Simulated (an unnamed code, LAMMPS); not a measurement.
# A ladder of settings on free surface of ionic liquid triethylsulfonium formate with water at 260 K (81 atoms), part 2 of 4

Aim: see how far forces, energy and gap of free surface of ionic liquid triethylsulfonium formate with water at 260 K (81 atoms) move when the settings change, and what each change costs. A setting counts as converged where the r.m.s. difference of forces stays under 1 % of the r.m.s. force.

unnamed code; Kohn-Sham DFT, PBE+D4, PAW (set soft_2), plane waves.

The cell: 21 C, 3 S, 50 H and 7 O. The network of contacts between molecules at the start is that of the classical potential that made the cell. Beside vacuum, support functions can miss their usual error bounds without a warning. Only the Γ point is sampled, in a cell whose shortest periodic width is 8 Å.

So far. Step 3 (Plane-wave single point): The r.m.s. force component of 0.83 eV/Å sets the scale for the differences below.

**4. Support functions medium**

With localised support functions most steps grow linearly with size, though the diagonalisation grows faster unless the density matrix is cut; this run measures error and cost at this size. Besides, the program derives a nominal cutoff of 464 eV for this run, against the reference's 420.

This step: Kohn-Sham DFT, PBE+D4, PAW (set soft_2), localised support functions (medium) (unnamed code).

input.yaml

```yaml
crystal:
  lattice:
    - [8.39065, 0.0, 0.0]
    - [0.0, 8.39065, 0.0]
    - [0.0, 0.0, 21.10407]
  atoms:
    [... the 81 atom lines of step 3 ...]
kpoints:
  mp_grid: { grid: [1, 1, 1] }
hamiltonian:
  xc: pbe
  dispersion: d4
scf:
  occupations: { method: fixed }
  eigensolver: { kind: { support_functions: { accuracy: medium } } }
  mixing: { beta: 0.2 }
  max_iter: 150
output:
  forces: true
  populations: true
  dos:
    method: { smearing: { sigma: 0.15 } }
    de: 0.1
    projected: { site_lists: { C: [C], H: [H], O: [O], S: [S] } }
  eigenvalues: true
```

Command:

```
> dft run input.yaml --threads 4 --pin off --max-ram 8192MiB --backend cpu --events-out ev --progress --plain --runs-dir out
```

Log:

```text
Warning: scf.eigensolver.kind.support_functions: disabling space-group detection — the functions' gradient is summed over unrotated k-points, so no spatial operation reduces the k-mesh or symmetrises the density; time reversal is kept, so that k and −k are solved as one point where they differ and the mesh holds both, and exact exchange and, on two spinor components, a DFT+U term hold to it where the run has them: [...]
Warning: basis.ecutwfc = 464 eV, auto-derived: no grid that the accuracy of the support functions lays serves the files at the lower one that their records recommend; a deck with other species or settings can derive another value
settings of this run that can trade accuracy for cost: scf.eigensolver.kind.support_functions [...]
[...]
Crystal: 81 atoms, lattice volume = 1485.790 Å³
Basis set: ecut = 464 eV, 33763 PW (Γ), exchange–correlation on 120×120×300 points (8 copies of the dense FFT grid, shifted against one another)
Bands: 117, of which v1, the nominal top of the filled ones, is band 97 counted from 1 (96 counted from 0)
Symmetry: 1 space group operations
k-points: 1
[...]
SCF iter   1: F=—  HF=-12777.953169 eV  |F-HF|=—  |Δ(HF+E_count)|=         —  Δρ=8.59e-2  dr2=1.33e2  ethr=1.00e-1
[...]
SCF iter  17: F=—  HF=-12747.069882 eV  |F-HF|=—  |Δ(HF+E_count)|=   1.09e-4  Δρ=1.39e-5  dr2=2.61e-6  ethr=6.52e-9  κ⁻¹=1.1e-5(r=7)
SCF iter  18: F=-12747.069921 eV  HF=-12747.069921 eV  |F-HF|=1.51e-7  |Δ(HF+E_count)|=   3.82e-5  Δρ=8.00e-6  dr2=8.03e-7  ethr=1.35e-9
SCF 1 converged in 18 iterations: F = -12747.070627 eV  dr2 = 8.03e-7
[...]
output.dos: on the support functions the solved levels are converged up to 4.312 eV from the Fermi level, so that the curves end at 3.496 eV, below the run's highest bands: a larger scf.n_extra_bands or scf.max_iter (beside forces or a stress its default or more) can extend them
SCF converged after 18 iterations
Stability not checked: this state was not tested for a lower state beside it, because the mixer in use, unlike msr1, does not test its closes by its own steps (another_mixer; see scf.mixing.algorithm and scf.lower_state_search)
Free energy (F): -12747.070627 eV
[...]
Internal energy: -12747.070627 eV  (E = F + TS)
E sigma→0 (E₀):  -12747.070627 eV
Fermi energy:    -1.470284 eV
[...]
Σ components = -12747.070627   (vs F -12747.070627, Δ=0.00e0)
--- Forces (eV/Å), atoms counted from 1 ---
  atom   1  C      1.99484286    -0.01065703     1.64277369
  atom   2  C     -1.82438997     0.40299893    -0.56051448
  atom   3  S      1.02787190     0.16062228    -0.67131937
  atom   4  C     -0.80812606     1.59991470    -0.57008207
[...]
atom  81  H     -0.21715404    -0.49682053     0.71275184
  max |Σ_I F_I| component: 1.04e-3 eV/Å
--- Band table (eV) ---
[...]
--- Löwdin populations: 81 sites ---
  site symbol       q [e]
     0      C      4.4587
     1      C      4.3181
     2      S      5.2105
[...]
80      H      0.6191
  spilling = 0.014729 (of n_electrons = 194.000000)
[...]
```

Elapsed: 1.9 min, on 4 threads of Arm Neoverse V2, shared host; peak memory 3.1 GiB.

The program notes that the band table was not solved further than the SCF left it and it switched symmetry off.

Keys that differ from the reference: support_functions.accuracy = "medium", scf.max_iter = 150 and scf.mixing.beta = 0.2.

Forces differ from the reference by 6.1 meV/Å r.m.s., 0.73 % of their size, within a tolerance of 1 %; the energy by -3.7 meV/atom. It took 1.9 min and 18 cycles; the reference's time can't be set against it, since the two runs asked for unlike analyses.

**5. Functional PBEsol+D4**

PBEsol restores the gradient expansion of exchange for slowly varying densities and usually gives shorter bonds in solids than PBE. Besides, the parameters of the dispersion term change with the functional.

This step: Kohn-Sham DFT, PBEsol+D4, PAW (set soft_2), plane waves (unnamed code).

input.yaml, the sections that differ from step 4:

```yaml
hamiltonian:
  xc: pbesol
  dispersion: d4
scf:
  occupations: { method: fixed }
output:
  forces: true
  populations: intrinsic
  dos:
    method: { smearing: { sigma: 0.08 } }
    de: 0.1
    projected: { site_lists: { C: [C], H: [H], O: [O], S: [S] } }
  eigenvalues: true
# crystal, kpoints: as in step 4
```

Log:

```text
[...]
Crystal: 81 atoms, lattice volume = 1485.790 Å³
Basis set: ecut = 420 eV, 28931 PW (Γ), exchange–correlation on 120×120×288 points (8 copies of the dense FFT grid, shifted against one another)
Bands: 178, of which v1, the nominal top of the filled ones, is band 97 counted from 1 (96 counted from 0)
Symmetry: 1 space group operations
[...]
k-points: 1
[...]
SCF iter   1: F=—  HF=-12546.742466 eV  |F-HF|=—  |Δ(HF+E_count)|=         —  Δρ=4.78e-3  dr2=1.09e0  ethr=1.77e-3  ⟨swp⟩=5.0  Hψ=657  notcnv=0  defer=76
[...]
SCF iter   9: F=—  HF=-12546.354544 eV  |F-HF|=—  |Δ(HF+E_count)|=   3.03e-6  Δρ=6.02e-6  dr2=3.79e-7  ethr=1.96e-9  ⟨swp⟩=2.0  Hψ=202  notcnv=0  defer=73
SCF iter  10: F=-12546.354545 eV  HF=-12546.354545 eV  |F-HF|=4.02e-8  |Δ(HF+E_count)|=   4.06e-7  Δρ=1.71e-6  dr2=3.72e-8  ethr=5.15e-11  ⟨swp⟩=20.0  Hψ=1459  notcnv=0
SCF 1 converged in 10 iterations: F = -12546.354545 eV  dr2 = 3.72e-8
[...]
SCF converged after 10 iterations
Free energy (F): -12546.354545 eV
[...]
Internal energy: -12546.354545 eV  (E = F + TS)
E sigma→0 (E₀):  -12546.354545 eV
Fermi energy:    -1.505261 eV
[...]
Σ components = -12546.354545   (vs F -12546.354545, Δ=0.00e0)
--- Forces (eV/Å), atoms counted from 1 ---
  atom   1  C      1.70023570    -0.09042982     1.56138676
  atom   2  C     -1.72583024     0.26506203    -0.21200170
  atom   3  S      1.09482081     0.08467112    -0.92690919
  atom   4  C     -0.73186896     1.92293935    -0.33147495
[...]
atom  81  H     -0.20651468    -0.37068409     0.52532462
  max |Σ_I F_I| component: 1.17e-4 eV/Å
--- Band table (eV) ---
[...]
--- intrinsic populations: 81 sites ---
  site symbol       q [e]
     0      C      4.5537
     1      C      4.3938
     2      S      5.2564
[...]
80      H      0.6280
  spilling = 0.000000 (of n_electrons = 194.000000)
```

The job ended after 9.7 s (4 threads; peak memory 1.2 GiB; 37 s of CPU time).

Forces differ from the reference by 123 meV/Å r.m.s., 15 % of their size; the gap by +0.028 eV.

**6. Isolated slab (cell lengthened by the program)**

Periodic images along the normal couple through the vacuum; this run cuts them off.

This step: Kohn-Sham DFT, PBE+D4, PAW (set soft_2), plane waves (unnamed code).

input.yaml

```yaml
crystal:
  lattice:
    - [8.39065, 0.0, 0.0]
    - [0.0, 8.39065, 0.0]
    - [0.0, 0.0, 21.10407]
  atoms:
    [... the 81 atom lines of step 3 ...]
  periodic: [true, true, false]
kpoints:
  mp_grid: { grid: [1, 1, 1] }
hamiltonian:
  xc: pbe
  dispersion: d4
scf:
  occupations: { method: fixed }
output:
  forces: true
  populations: true
  dos:
    method: { smearing: { sigma: 0.1 } }
    de: 0.1
    projected: { site_lists: { C: [C], H: [H], O: [O], S: [S] } }
  eigenvalues: true
  write_density: true
  write_potential: true
  volumetric_format: npy
```

Log:

```text
Warning: crystal.periodic: the lattice vector that does not repeat stood 0.000° off the slab's normal, 21.104 Å along it as the deck builds it. The run solves the slab on a vector along the normal, 49.743 Å long, with every atom where it was (on the deck's vector they left 8.13 Å outside them, and the widest stretch free of ions among them is 0.86 Å). [...]
crystal.periodic: the lattice vector that does not repeat stood 0.000° off the slab's normal, 21.104 Å along it as the deck builds it. The run solves the slab on a vector along the normal, 49.743 Å long, with every atom where it was (on the deck's vector they left 8.13 Å outside them, [...]
[...]
Crystal: 81 atoms, lattice volume = 3502.073 Å³
Basis set: ecut = 420 eV, 68387 PW (Γ), exchange–correlation on 120×120×720 points (8 copies of the dense FFT grid, shifted against one another)
Bands: 178, of which v1, the nominal top of the filled ones, is band 97 counted from 1 (96 counted from 0)
Symmetry: 1 space group operations
[...]
k-points: 1
[...]
SCF iter   1: F=—  HF=-12747.262147 eV  |F-HF|=—  |Δ(HF+E_count)|=         —  Δρ=3.45e-3  dr2=1.34e0  ethr=1.77e-3  ⟨swp⟩=6.0  Hψ=736  notcnv=0  defer=76
[...]
SCF iter   9: F=—  HF=-12746.752745 eV  |F-HF|=—  |Δ(HF+E_count)|=   1.55e-6  Δρ=4.87e-6  dr2=4.83e-7  ethr=2.52e-9  ⟨swp⟩=2.0  Hψ=194  notcnv=0  defer=77
SCF iter  10: F=-12746.752746 eV  HF=-12746.752746 eV  |F-HF|=8.44e-8  |Δ(HF+E_count)|=   4.65e-7  Δρ=1.87e-6  dr2=6.54e-8  ethr=5.15e-11  ⟨swp⟩=89.0  Hψ=2792  notcnv=0
SCF 1 converged in 10 iterations: F = -12746.752746 eV  dr2 = 6.54e-8
[...]
SCF converged after 10 iterations
Free energy (F): -12746.752746 eV
[...]
Internal energy: -12746.752746 eV  (E = F + TS)
E sigma→0 (E₀):  -12746.752746 eV
Fermi energy:    -3.595773 eV
[...]
Σ components = -12746.752746   (vs F -12746.752746, Δ=0.00e0)
--- Forces (eV/Å), atoms counted from 1 ---
  atom   1  C      1.98470591    -0.01181858     1.64081316
  atom   2  C     -1.82521897     0.39133832    -0.54767937
  atom   3  S      1.03096516     0.16367389    -0.65354980
  atom   4  C     -0.80256192     1.61100127    -0.56720766
[...]
atom  81  H     -0.21268663    -0.50308785     0.73773518
  max |Σ_I F_I| component: 1.56e-4 eV/Å
--- Band table (eV) ---
[...]
° read free of the cell's end (the report's vacuum.weakly_bound_levels)
  °? not known for the slab's own: over its row's bound_up_to_ev there, or no deeper under its free states than its continued_xc_part_ev in size
--- Löwdin populations: 81 sites ---
  site symbol       q [e]
     0      C      4.4589
     1      C      4.3182
     2      S      5.2066
[...]
80      H      0.6197
  spilling = 0.014720 (of n_electrons = 194.000000)
```

The job ended after 37 s (4 threads; peak memory 2.6 GiB).

The program notes that it set the height of the cell itself.

Forces differ from the reference by 12 meV/Å r.m.s., 1.4 % of their size; the energy by +0.23 meV/atom and the gap by -0.30 eV. It took 37 s and 10 cycles; the reference's time can't be set against it, since the two runs asked for unlike analyses.

Numbers from this run:

| Quantity | Value |
| --- | --- |
| free energy | -12746.7527 eV |
| free energy per atom | -157.3673 eV/atom |
| SCF cycles | 10 |
| r.m.s. force component | 0.8292 eV/Å |
| longest force | 3.021 eV/Å |
| Fermi energy | -3.596 eV |
| gap (highest filled to lowest empty level) | 1.812 eV |
| potential 4.5 Å over the upper face | 4.15 eV |
| potential 4.5 Å under the lower face | 3.041 eV |
| spilling of the projection | 0.01472 |

Length of the force by element and coordination:

```
element  coordination  atoms  mean length of the force (eV/Å)  spread  least  most
      C           all     21                             1.84   0.574  0.732  2.93
      C             3      3                             2.04   0.748   1.10  2.93
      C             4     18                             1.80   0.532  0.732  2.91
      H           all     50                            0.982   0.481  0.270  2.08
      O           all      7                             1.33   0.400  0.986  2.17
      O             1      6                             1.36   0.420  0.986  2.17
      O             2      1                             1.09       0   1.09  1.09
      S           all      3                             2.19   0.736   1.23  3.02
```

Löwdin charges by element and coordination (they lack the spilled electrons, 0.035 e an atom on average):

```
element  coordination  atoms  mean charge (e)  spread    least    most
      C           all     21           -0.275   0.293   -0.461   0.461
      C             3      3            0.427  0.0302    0.388   0.461
      C             4     18           -0.393  0.0634   -0.461  -0.298
      H           all     50            0.207  0.0569  -0.0108   0.380
      O           all      7           -0.577  0.0966   -0.803  -0.491
      O             1      6           -0.539    0.03   -0.572  -0.491
      O             2      1           -0.803       0   -0.803  -0.803
      S           all      3            0.772  0.0173    0.751   0.793
```

Density of states as counts of states in windows of 1 eV (from the Fermi level), total and the larger projections:

```
from (eV)  to (eV)  total   C p  H s   O p  S p
      -10       -9    0.0   0.0  0.0   0.0  0.0
       -9       -8   14.1   7.0  3.0   0.8  1.4
       -8       -7   19.1  11.1  4.3   0.8  1.6
       -7       -6   11.0   6.1  2.9   1.1  0.4
       -6       -5   29.6  16.2  6.6   3.4  1.8
       -5       -4   31.5  14.1  7.4   6.0  2.6
       -4       -3   10.7   4.7  3.2   1.5  1.0
       -3       -2    1.4   0.0  0.0   1.2  0.0
       -2       -1    3.0   0.0  0.0   2.8  0.0
       -1        0   16.6   0.2  1.1  14.9  0.0
        0        1    1.1   0.0  0.2   0.9  0.0
        1        2    3.9   1.1  0.2   0.0  1.4
        2        3    7.3   1.5  0.7   0.0  1.9
        3        4   11.6   1.4  2.0   0.1  1.0
        4        5   23.9   3.7  4.2   1.0  0.4
```

With fixed occupations the program's Fermi level is the highest filled level; weight inside the gap is the broadening of levels at its edges.

Between -21 and -10 eV lie 56 more states.

The levels nearest the highest filled one (over half full), pooled over k-points and spins:

```
level less the highest filled one (eV)  occupation
                                -0.523           2
                                -0.468           2
                                -0.337           2
                                -0.231           2
                                -0.184           2
                                     0           2
                                  1.81           0
                                  1.86           0
                                  2.23           0
                                  2.44           0
                                  2.60           0
                                  2.98           0
```

Planar average of the electrostatic potential energy along the normal, with the Fermi level as zero, after a running mean with a triangular window 4 Å wide at its base:

```
height (Å)  potential energy (eV)
       0.0                   3.04
       1.4                   3.04
       2.9                   2.96
       4.3                   1.80
       5.7                  -0.59
       7.0                  -0.23
       8.6                   2.03
       9.9                   0.77
      11.3                   0.29
      12.7                   2.36
      14.2                   1.51
      15.6                  -1.27
      17.0                   1.29
      18.4                   3.82
      19.9                   4.15
      21.3                   4.15
      22.7                   4.15
      24.0                   4.15
      25.6                   4.15
      26.9                   4.15
      28.3                   4.15
      29.7                   4.15
      31.2                   4.15
      32.6                   4.15
      34.0                   4.12
      35.4                   3.74
      36.9                   3.16
      38.3                   3.04
      39.7                   3.04
      41.0                   3.04
      42.6                   3.04
      43.9                   3.04
      45.3                   3.04
      46.7                   3.04
      48.2                   3.04
      49.6                   3.04
```

**7. Functional LDA (no dispersion)**

LDA has no gradient correction and tends to overbind. Besides, the dispersion term is dropped.

This step: Kohn-Sham DFT, LDA, PAW (set soft_2), plane waves (unnamed code).

input.yaml: that of step 6 with these lines changed.

```diff
@@ -7,3 +7,2 @@
     [... the 81 atom lines of step 3 ...]
-  periodic: [true, true, false]
 kpoints:
@@ -11,4 +10,3 @@
 hamiltonian:
-  xc: pbe
-  dispersion: d4
+  xc: lda
 scf:
@@ -23,4 +21 @@
   eigenvalues: true
-  write_density: true
-  write_potential: true
-  volumetric_format: npy
```

Log:

```text
[...]
Crystal: 81 atoms, lattice volume = 1485.790 Å³
Basis set: ecut = 420 eV, 28931 PW (Γ)
Bands: 178, of which v1, the nominal top of the filled ones, is band 97 counted from 1 (96 counted from 0)
Symmetry: 1 space group operations
[...]
k-points: 1
[...]
SCF iter   1: F=—  HF=-12376.676122 eV  |F-HF|=—  |Δ(HF+E_count)|=         —  Δρ=7.12e-3  dr2=1.21e0  ethr=1.77e-3  ⟨swp⟩=5.0  Hψ=654  notcnv=0  defer=77
[...]
SCF iter   9: F=—  HF=-12376.202159 eV  |F-HF|=—  |Δ(HF+E_count)|=   1.36e-6  Δρ=5.64e-6  dr2=3.50e-7  ethr=1.71e-9  ⟨swp⟩=2.0  Hψ=197  notcnv=0  defer=77
SCF iter  10: F=-12376.202159 eV  HF=-12376.202159 eV  |F-HF|=1.24e-8  |Δ(HF+E_count)|=   1.60e-7  Δρ=1.62e-6  dr2=3.46e-8  ethr=5.15e-11  ⟨swp⟩=20.0  Hψ=1468  notcnv=0
SCF 1 converged in 10 iterations: F = -12376.202159 eV  dr2 = 3.46e-8
[...]
SCF converged after 10 iterations
Free energy (F): -12376.202159 eV
[...]
Internal energy: -12376.202159 eV  (E = F + TS)
E sigma→0 (E₀):  -12376.202159 eV
Fermi energy:    -1.780642 eV
[...]
Σ components = -12376.202159   (vs F -12376.202159, Δ=0.00e0)
--- Forces (eV/Å), atoms counted from 1 ---
  atom   1  C      1.36733485    -0.21568771     1.41964247
  atom   2  C     -1.56357269     0.23239949     0.05018647
  atom   3  S      1.13317716    -0.01687413    -1.21029940
  atom   4  C     -0.69078092     2.19121293    -0.18481894
[...]
atom  81  H     -0.22083891    -0.31174247     0.37462571
  max |Σ_I F_I| component: 2.06e-4 eV/Å
--- Band table (eV) ---
[...]
--- Löwdin populations: 81 sites ---
  site symbol       q [e]
     0      C      4.4948
     1      C      4.3385
     2      S      5.2096
[...]
80      H      0.6200
  spilling = 0.013572 (of n_electrons = 194.000000)
```

The job ended after 8.5 s (4 threads; peak memory 1.1 GiB; 32 s of CPU time).

Keys that differ from the reference: hamiltonian.dispersion removed and hamiltonian.xc = "lda".

Forces differ from the reference by 245 meV/Å r.m.s., 30 % of their size; the gap by +0.061 eV.

(Part 2 of 4 ends here.)

[Logs are printed without paths, hosts, clocks, repeated set-up lines and the standing remarks that a program may print on its own settings, such as how far it seeks lower states.]

[Hosts, paths, dates, database ids (printed as entryN), source tags and the programs' standing remarks are cut or masked in the printed files.]
